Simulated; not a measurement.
# What ScBr3 (model cell, started as ReO3 type) distorts into, part 3 of 3

Aim: this structure of ScBr3 (model cell, started as ReO3 type) is to be tested for unstable modes, and one is followed downhill.

DFT PBE, scalar-relativistic, plane waves, PAW.

So far. Step 5 (Energy along the mode, all amplitudes (two of the runs …): The lowest of the steps tried is the last one, at 0.6 Å, 12.4 meV/atom below the parent; the bottom of the well need not coincide with a step. Step 7 (The new phase in its own primitive cell): The largest force component left is 0.10 meV/Å and the pressure is 0.002 GPa, within the tolerances set. The cell now holds 34.79 Å³/atom. The relaxed cell has a = 7.242, c = 5.307 Å (conventional setting).

The structure was built from a prototype and need not be the compound's stable phase.

## 8. Modes of the new phase, k-mesh 4×4×6

A relaxed structure may still be a saddle point, so its zone-centre modes are computed. The response to a homogeneous field gives the Born charges and the dielectric tensor, and its change with displacement the Raman tensors.

Input file input.yaml:

```yaml
crystal:
  lattice:
    - [7.2421210758, 0.0, 0.0]
    - [0.0, 7.2421210758, 0.0]
    - [0.0, 0.0, 5.3070436023]
  atoms:
    - { symbol: Sc, position: [0.5, 0.5, 0.0] }
    - { symbol: Sc, position: [0.0, 0.0, 0.0] }
    - { symbol: Br, position: [0.5, 0.5, 0.5] }
    - { symbol: Br, position: [0.0, 0.0, 0.5] }
    - { symbol: Br, position: [0.178842292, 0.321157708, 0.0] }
    - { symbol: Br, position: [0.821157708, 0.678842292, 0.0] }
    - { symbol: Br, position: [0.678842292, 0.178842292, 0.0] }
    - { symbol: Br, position: [0.321157708, 0.821157708, 0.0] }
kpoints:
  mp_grid: { grid: [4, 4, 6] }
hamiltonian:
  xc: pbe
scf:
  occupations: { method: fixed }
output:
  eigenvalues: true
phonons:
  method: dfpt
  dielectric: true
  rigid_motions: translations
  raman: true
```

Launch:

```bash
$ dft run input.yaml --threads 4 --pin off --max-ram 7168MiB --backend cpu --events-out ev --progress --plain --runs-dir out
```

Numbers of over 12 decimals in the logs are rounded to 6 here.

The log of the run:

```text
[...]
Crystal: 8 atoms, lattice volume = 278.346 Å³
Basis set: ecut = 420 eV, 5385 PW (Γ), exchange–correlation on 100×100×72 points (8 copies of the dense FFT grid, shifted against one another)
Bands: 40, of which v1, the nominal top of the filled ones, is band 32 counted from 1 (31 counted from 0)
Symmetry: 16 space group operations
k-points: 52 of 96 (irreducible under 1 space group operation, time reversal used)
[...]
SCF iter   1: F=—  HF=-20983.560092 eV  |F-HF|=—  |Δ(HF+E_count)|=         —  Δρ=1.72e-3  dr2=1.64e-2  ethr=1.77e-3  ⟨swp⟩=4.8  Hψ=7751  notcnv=0  defer=231
[...]
SCF iter   9: F=-20983.560176 eV  HF=-20983.560176 eV  |F-HF|=2.18e-11  |Δ(HF+E_count)|=  2.87e-10  Δρ=7.89e-8  dr2=2.80e-11  ethr=1.00e-12  ⟨swp⟩=14.8  Hψ=14014  notcnv=0
SCF 1 converged in 9 iterations: F = -20983.560176 eV  dr2 = 2.80e-11
[...]
DFPT response loops at Γ: preconditioner auto → none (the input reference at scf.mixing.eps_inf says where Resta's filter doesn't serve); β = 0.50; Broyden in place of MSR1
── the response to a field inside a basis, on 6×6×8 k-points: an SCF that follows is theirs, and a resumed run solves both again ──
Bands: 33, of which v1, the nominal top of the filled ones, is band 32 counted from 1 (31 counted from 0)
k-points: 24 of 288
[...]
Eigensolver: Dense (24 Hₖ)
SCF iter   1: F=—  HF=-20983.461595 eV  |F-HF|=—  |Δ(HF+E_count)|=         —  Δρ=1.76e-4  dr2=3.71e-5  ethr=1.00e-1
[...]
SCF iter   7: F=-20983.461633 eV  HF=-20983.461633 eV  |F-HF|=2.55e-11  |Δ(HF+E_count)|=  1.71e-10  Δρ=8.63e-8  dr2=4.00e-11  ethr=1.29e-12
SCF 1 converged in 7 iterations: F = -20983.461633 eV  dr2 = 4.00e-11
[...]
SCF converged after 9 iterations
Free energy (F): -20983.560176 eV
[...]
Internal energy: -20983.560176 eV  (E = F + TS)
E sigma→0 (E₀):  -20983.560176 eV
Fermi energy:    1.670028 eV
[...]
--- Band table (eV; the first three rows and the last of 52) ---
  k-point 0: bands = [... 28 lower, 0.9580, 1.0376, 1.3160, 1.3160, 3.6438, 3.6438, 3.7636, 4.1285, ... 4 higher]
  k-point 1: bands = [... 28 lower, 0.9631, 0.9631, 1.3263, 1.3263, 3.7672, 3.9018, 3.9018, 4.1301, ... 4 higher]
  k-point 2: bands = [... 28 lower, 1.2330, 1.2330, 1.5195, 1.5195, 3.7744, 4.1335, 4.3733, 4.3733, ... 4 higher]
  k-point 51: bands = [... 28 lower, 0.4902, 0.4902, 1.5887, 1.5887, 4.2362, 4.2362, 4.6095, 4.6095, ... 4 higher]
--- Phonons (Γ-DFPT): 6 representative perturbations + reference, on 52 of 96 k-points (Σ response iterations 18) ---
  k mesh reduced under 1 symmetry operation, with k and −k counted as one. Each operation leaves every solved perturbation unchanged. A smaller set is not considered because the run solves the response to a homogeneous field
  ASR residual: 7.019e-5 → 0.000e0 eV/Å²; symmetrization residual: 1.760e-5 eV/Å²
  ASR residual per site (eV/Å²): 3.47e-5 3.47e-5 6.06e-5 6.06e-5 7.02e-5 7.02e-5 7.02e-5 7.02e-5
  Γ frequencies (cm⁻¹): 0.00 0.00 0.00 43.14 43.14 50.62 52.01 55.28 55.28 58.83 58.83 61.61 74.38 74.38 76.93 104.94 132.74 143.36 148.92 150.65 150.65 189.58 237.56 237.56
  ε∞ (high-frequency dielectric tensor):
        4.496770     0.000000     0.000000
        0.000000     4.496770     0.000000
        0.000000     0.000000     4.498294
  ε⁰ (static dielectric tensor: ions relaxed, cell fixed):
       27.116166    -0.000000    -0.000000
       -0.000000    27.116166    -0.000000
       -0.000000    -0.000000    53.902305
  ε⁰ − ε∞ (ionic part):
       22.619396    -0.000000    -0.000000
       -0.000000    22.619396    -0.000000
       -0.000000    -0.000000    49.404011
  softest optical mode at Γ: 43.14 cm⁻¹; the repairs (sum rule, projections) moved no ω² at Γ by more than (1.71 cm⁻¹)²
  Born effective charges Z* (e; rows j = field, columns β = displacement):
    site 0:
         4.76124   -0.76073    0.00000
         0.76073    4.76124    0.00000
         0.00000    0.00000    5.16726
    site 1:
         4.76124    0.76073    0.00000
        -0.76073    4.76124    0.00000
         0.00000    0.00000    5.16726
    site 2:
        -0.46214    0.07589    0.00000
        -0.07589   -0.46214    0.00000
         0.00000    0.00000   -4.12332
    site 3:
        -0.46214   -0.07589    0.00000
         0.07589   -0.46214    0.00000
         0.00000    0.00000   -4.12332
    site 4:
        -2.14955   -1.55780    0.00000
        -1.55780   -2.14955    0.00000
         0.00000    0.00000   -0.52197
    site 5:
        -2.14955   -1.55780    0.00000
        -1.55780   -2.14955    0.00000
         0.00000    0.00000   -0.52197
    site 6:
        -2.14955    1.55780    0.00000
         1.55780   -2.14955    0.00000
         0.00000    0.00000   -0.52197
    site 7:
        -2.14955    1.55780    0.00000
         1.55780   -2.14955    0.00000
         0.00000    0.00000   -0.52197
  Z* charge neutrality: 1.836e-2 e pre-enforcement
  solved inside a basis spanned on kpoints, on 6×6×8 k-points: ε∞ is read to err by 1.8e-2, Z* by 2.4e-2 e (field_mesh: kpoints solves on kpoints); Z* is corrected for what the basis lacks
  Raman tensors (in the event stream and the table raman_tensors.tsv): an entry may err by 1.4e-1 Å², one of the second-order susceptibility by 3.5e-18 pm/V (basis, points and sum rule); their sum over the sites missed zero by 1.332e-15 Å² ahead of its enforcement
  optical modes at Γ without the LO–TO term, one row a degenerate level:
      ω (cm⁻¹)  modes    IR ((D/Å)²/amu)  static Raman (Å⁴/amu)  depolarisation
         43.14      2             1.0413                 0.0000               —
         50.62      1             0.0000                 0.0000               —
         52.01      1            14.6489                 0.0000               —
         55.28      2             1.9742                 0.0000               —
         58.83      2             0.0000                 0.1064           0.750
         61.61      1             0.0000                 0.0000               —
         74.38      2            14.7943                 0.0000               —
         76.93      1             0.0000                12.2978           0.052
        104.94      1             0.0000                19.3603           0.750
        132.74      1             0.0000                 5.9538           0.750
        143.36      1             0.0000                 0.0000               —
        148.92      1            22.8884                 0.0000               —
        150.65      2            45.5955                 0.0000               —
        189.58      1             0.0000                 0.0000               —
        237.56      2             0.8488                 0.0000               —
  optical modes at Γ + LO–TO along q̂ = [1.0000, 0.0000, 0.0000]:
      ω (cm⁻¹)  modes    IR ((D/Å)²/amu)  static Raman (Å⁴/amu)  depolarisation
         43.14      1             0.5206                 0.0000               —
         44.41      1             0.0079                 0.0000               —
         50.62      1             0.0000                 0.0000               —
         52.01      1            14.6489                 0.0000               —
         55.28      1             0.9871                 0.0000               —
         57.16      1             0.0145                 0.0000               —
         58.83      2             0.0000                 0.1064           0.750
         61.61      1             0.0000                 0.0000               —
         74.38      1             7.3971                 0.0000               —
         76.93      1             0.0000                12.2978           0.052
         95.65      1             0.4741                 0.0000               —
        104.94      1             0.0000                19.3603           0.750
        132.74      1             0.0000                 5.9538           0.750
        143.36      1             0.0000                 0.0000               —
        148.92      1            22.8884                 0.0000               —
        150.65      1            22.7977                 0.0000               —
        189.58      1             0.0000                 0.0000               —
        234.54      1             1.4764                 0.0000               —
        237.56      1             0.4244                 0.0000               —
        273.73      1            30.1541                 0.0000               —
  optical modes at Γ + LO–TO along q̂ = [0.0000, 1.0000, 0.0000]:
      ω (cm⁻¹)  modes    IR ((D/Å)²/amu)  static Raman (Å⁴/amu)  depolarisation
         43.14      1             0.5206                 0.0000               —
         44.41      1             0.0079                 0.0000               —
         50.62      1             0.0000                 0.0000               —
         52.01      1            14.6489                 0.0000               —
         55.28      1             0.9871                 0.0000               —
         57.16      1             0.0145                 0.0000               —
         58.83      2             0.0000                 0.1064           0.750
         61.61      1             0.0000                 0.0000               —
         74.38      1             7.3971                 0.0000               —
         76.93      1             0.0000                12.2978           0.052
         95.65      1             0.4741                 0.0000               —
        104.94      1             0.0000                19.3603           0.750
        132.74      1             0.0000                 5.9538           0.750
        143.36      1             0.0000                 0.0000               —
        148.92      1            22.8884                 0.0000               —
        150.65      1            22.7977                 0.0000               —
        189.58      1             0.0000                 0.0000               —
        234.54      1             1.4764                 0.0000               —
        237.56      1             0.4244                 0.0000               —
        273.73      1            30.1541                 0.0000               —
  optical modes at Γ + LO–TO along q̂ = [0.0000, 0.0000, 1.0000]:
      ω (cm⁻¹)  modes    IR ((D/Å)²/amu)  static Raman (Å⁴/amu)  depolarisation
         43.14      2             1.0413                 0.0000               —
         50.62      1             0.0000                 0.0000               —
         55.28      2             1.9742                 0.0000               —
         58.83      2             0.0000                 0.1064           0.750
         61.61      1             0.0000                 0.0000               —
         74.38      2            14.7943                 0.0000               —
         76.93      1             0.0000                12.2978           0.052
         94.90      1             0.6880                 0.0000               —
        104.94      1             0.0000                19.3603           0.750
        132.74      1             0.0000                 5.9538           0.750
        143.36      1             0.0000                 0.0000               —
        150.65      2            45.5955                 0.0000               —
        189.58      1             0.0000                 0.0000               —
        237.56      2             0.8488                 0.0000               —
        282.52      1            36.8493                 0.0000               —
```

The job ended after 8 min (4 threads of Arm Neoverse V2, shared host; peak memory 2.6 GiB).

Numbers from this step:

```
sum-rule residual before enforcement                    : 7.02e-5 eV/Å²
miss of the charge sum rule                             : 0.01836 e
estimated error of the dielectric tensor                : 0.01779
estimated error of the Born charges                     : 0.02374 e
point group                                             : 4/mmm
highest optical mode at the zone centre (no LO-TO term) : 237.6 cm⁻¹
lowest optical zone-centre mode                         : 43.14 cm⁻¹
mean high-frequency dielectric constant                 : 4.497
largest Born charge (third of the trace)                : 4.897 e
mean static dielectric constant                         : 36.04
top of the zone-centre spectrum with the field          : 282.5 cm⁻¹
```

Without the LO-TO term. Patterns of degenerate modes are one choice out of their space. Modes at Γ, with each element's share of the kinetic energy:

| mode | frequency (cm⁻¹) | symmetry | Sc % | Br % |
| --- | --- | --- | --- | --- |
| 1 | 0.0 | acoustic | 16 | 84 |
| 2 | 0.0 | acoustic | 16 | 84 |
| 3 | 0.0 | acoustic | 16 | 84 |
| 4 | 43.1 | Eu | 3 | 97 |
| 5 | 43.1 | Eu | 3 | 97 |
| 6 | 50.6 | B1u | 0 | 100 |
| 7 | 52.0 | A2u | 63 | 37 |
| 8 | 55.3 | Eu | 8 | 92 |
| 9 | 55.3 | Eu | 8 | 92 |
| 10 | 58.8 | Eg | 0 | 100 |
| 11 | 58.8 | Eg | 0 | 100 |
| 12 | 61.6 | A1u | 74 | 26 |
| 13 | 74.4 | Eu | 45 | 55 |
| 14 | 74.4 | Eu | 45 | 55 |
| 15 | 76.9 | A1g | 0 | 100 |
| 16 | 104.9 | B2g | 0 | 100 |
| 17 | 132.7 | B1g | 0 | 100 |
| 18 | 143.4 | A1u | 26 | 74 |
| 19 | 148.9 | A2u | 21 | 79 |
| 20 | 150.7 | Eu | 31 | 69 |
| 21 | 150.7 | Eu | 31 | 69 |
| 22 | 189.6 | A2g | 0 | 100 |
| 23 | 237.6 | Eu | 97 | 3 |
| 24 | 237.6 | Eu | 97 | 3 |

Displacements in mode 4 (43.1 cm⁻¹), the largest set to 1:
```
Sc1  0.26  0.00  0.00
Sc2  0.18 -0.18  0.00
Br3 -0.33  1.00  0.00
Br4 -0.94 -0.48  0.00
Br5  0.36 -0.37  0.00
Br6  0.36 -0.37  0.00
Br7  0.15  0.16  0.00
Br8  0.15  0.16  0.00
```

Displacements in mode 24 (237.6 cm⁻¹), the largest set to 1:
```
Sc1  0.00  1.00  0.00
Sc2  0.52 -0.86  0.00
Br3  0.00 -0.03  0.00
Br4 -0.01  0.02  0.00
Br5 -0.05  0.04  0.00
Br6 -0.05  0.04  0.00
Br7 -0.09 -0.08  0.00
Br8 -0.09 -0.08  0.00
```

Optical modes at the zone centre, without and with the macroscopic field of the longitudinal modes; each column is sorted by frequency, so a row need not hold one and the same mode. Modes with and without the field, by row:

| rank among optical modes | no field (cm⁻¹) | q along (1, 0, 0) (cm⁻¹) | q along (0, 0, 1) (cm⁻¹) |
| --- | --- | --- | --- |
| 1 | 43.1 | 43.1 | 43.1 |
| 2 | 43.1 | 44.4 | 43.1 |
| 3 | 50.6 | 50.6 | 50.6 |
| 4 | 52 | 52 | 55.3 |
| 5 | 55.3 | 55.3 | 55.3 |
| 6 | 55.3 | 57.2 | 58.8 |
| 7 | 58.8 | 58.8 | 58.8 |
| 8 | 58.8 | 58.8 | 61.6 |
| 9 | 61.6 | 61.6 | 74.4 |
| 10 | 74.4 | 74.4 | 74.4 |
| 11 | 74.4 | 76.9 | 76.9 |
| 12 | 76.9 | 95.7 | 94.9 |
| 13 | 104.9 | 104.9 | 104.9 |
| 14 | 132.7 | 132.7 | 132.7 |
| 15 | 143.4 | 143.4 | 143.4 |
| 16 | 148.9 | 148.9 | 150.7 |
| 17 | 150.7 | 150.7 | 150.7 |
| 18 | 150.7 | 189.6 | 189.6 |
| 19 | 189.6 | 234.5 | 237.6 |
| 20 | 237.6 | 237.6 | 237.6 |
| 21 | 237.6 | 273.7 | 282.5 |

Born charge (rows field, columns displacement) (e), principal values of the symmetric part by kind of site:

| atom | atoms with these values | low | middle | high | mean |
| --- | --- | --- | --- | --- | --- |
| Sc1 | 2 | 4.76 | 4.76 | 5.17 | 4.90 |
| Br3 | 2 | -4.12 | -0.46 | -0.46 | -1.68 |
| Br5 | 4 | -3.71 | -0.59 | -0.52 | -1.61 |

In full for Br3:

```
-0.46  0.08  0.00
-0.08 -0.46  0.00
 0.00  0.00 -4.12
```

High-frequency dielectric tensor:

```
4.50 0.00 0.00
0.00 4.50 0.00
0.00 0.00 4.50
```

Static dielectric tensor (ions relaxed, fixed cell):

```
27.12  0.00  0.00
 0.00 27.12  0.00
 0.00  0.00 53.90
```

Transverse modes. Infrared lines, with heights relative to the strongest:

| position (cm⁻¹) | relative intensity |
| --- | --- |
| 43 | 2.3 |
| 51 | 0.0 |
| 52 | 32 |
| 55 | 4.3 |
| 59 | 0.0 |
| 62 | 0.0 |
| 74 | 32 |
| 77 | 0.0 |
| 105 | 0.0 |
| 133 | 0.0 |
| 143 | 0.0 |
| 149 | 50 |
| 151 | 100 |
| 190 | 0.0 |
| 238 | 1.9 |

Activity x (w_L - w)^4 (n + 1)/w, 532 nm, 300 K; the tensors are static ones, while 532 nm light lies above the computed direct gap, where resonance would change the heights; modes without the macroscopic field alone. Raman lines, with heights relative to the strongest:

| position (cm⁻¹) | relative intensity |
| --- | --- |
| 43 | 0.0 |
| 51 | 0.0 |
| 52 | 0.0 |
| 55 | 0.0 |
| 59 | 1.4 |
| 62 | 0.0 |
| 74 | 0.0 |
| 77 | 100 |
| 105 | 90 |
| 133 | 18 |
| 143 | 0.0 |
| 149 | 0.0 |
| 151 | 0.0 |
| 190 | 0.0 |
| 238 | 0.0 |

Before it was imposed, the acoustic sum rule was missed by 7.0e-5 eV/Å² and the charge sum rule by 0.018 e. Small misses are needed for a sound result but don't prove that mesh and cutoff are converged. The lowest optical mode is real, 43.1 cm⁻¹.

## 9. Results

```json
{
 "unstable mode of the parent": "q = (0, -0.5, -0.5), 33i cm⁻¹",
 "depth at the lowest point sampled": "12.4 meV/atom",
 "largest atomic shift at that point": "0.6 Å",
 "space group reached (within 0.01 Å)": "P4/mbm",
 "energy gained over the parent (first relaxation, on the mesh of the frozen mode)": "27.7 meV/atom",
 "volume per atom, phase reached": "34.8 Å³",
 "gap on the k-mesh, phase reached": "1.97 eV",
 "lowest optical zone-centre mode, phase reached": "43.1 cm⁻¹",
 "highest optical mode at the zone centre (no LO-TO term), phase reached": "238 cm⁻¹"
}
```

What this shows: Along this mode the structure falls into P4/mbm, 27.7 meV/atom below the parent. At the parent's cell the well is 12.42 meV/atom deep on the steps tried, with its lowest point at a shift of 0.6 Å. That is the last step tried, so the steps alone don't bracket the bottom of the well. Relaxing atoms and cell changes the gain by +15.30 meV/atom against the lowest step (energies at zero smearing). The new phase has no imaginary mode at the zone centre of its cell; other wavevectors were not checked. Of the 4 patterns followed to their end from this parent, this one ends 41.2 meV/atom above the lowest, R-3c. Another end point lies within 1 meV/atom; how such a difference moves with mesh and cutoff was not tested. Each path keeps the symmetry of its pattern, so a lower phase may lie along a pattern not tried. The starting cell was built on a prototype and not taken from a measurement, so the phase need not exist.

[Logs are printed without paths, hosts, clocks, repeated set-up lines and the standing remarks that a program may print on its own settings, such as how far it seeks lower states.]

[Hosts, paths, dates, database ids (printed as entryN), source tags and the programs' standing remarks are cut or masked in the printed files.]
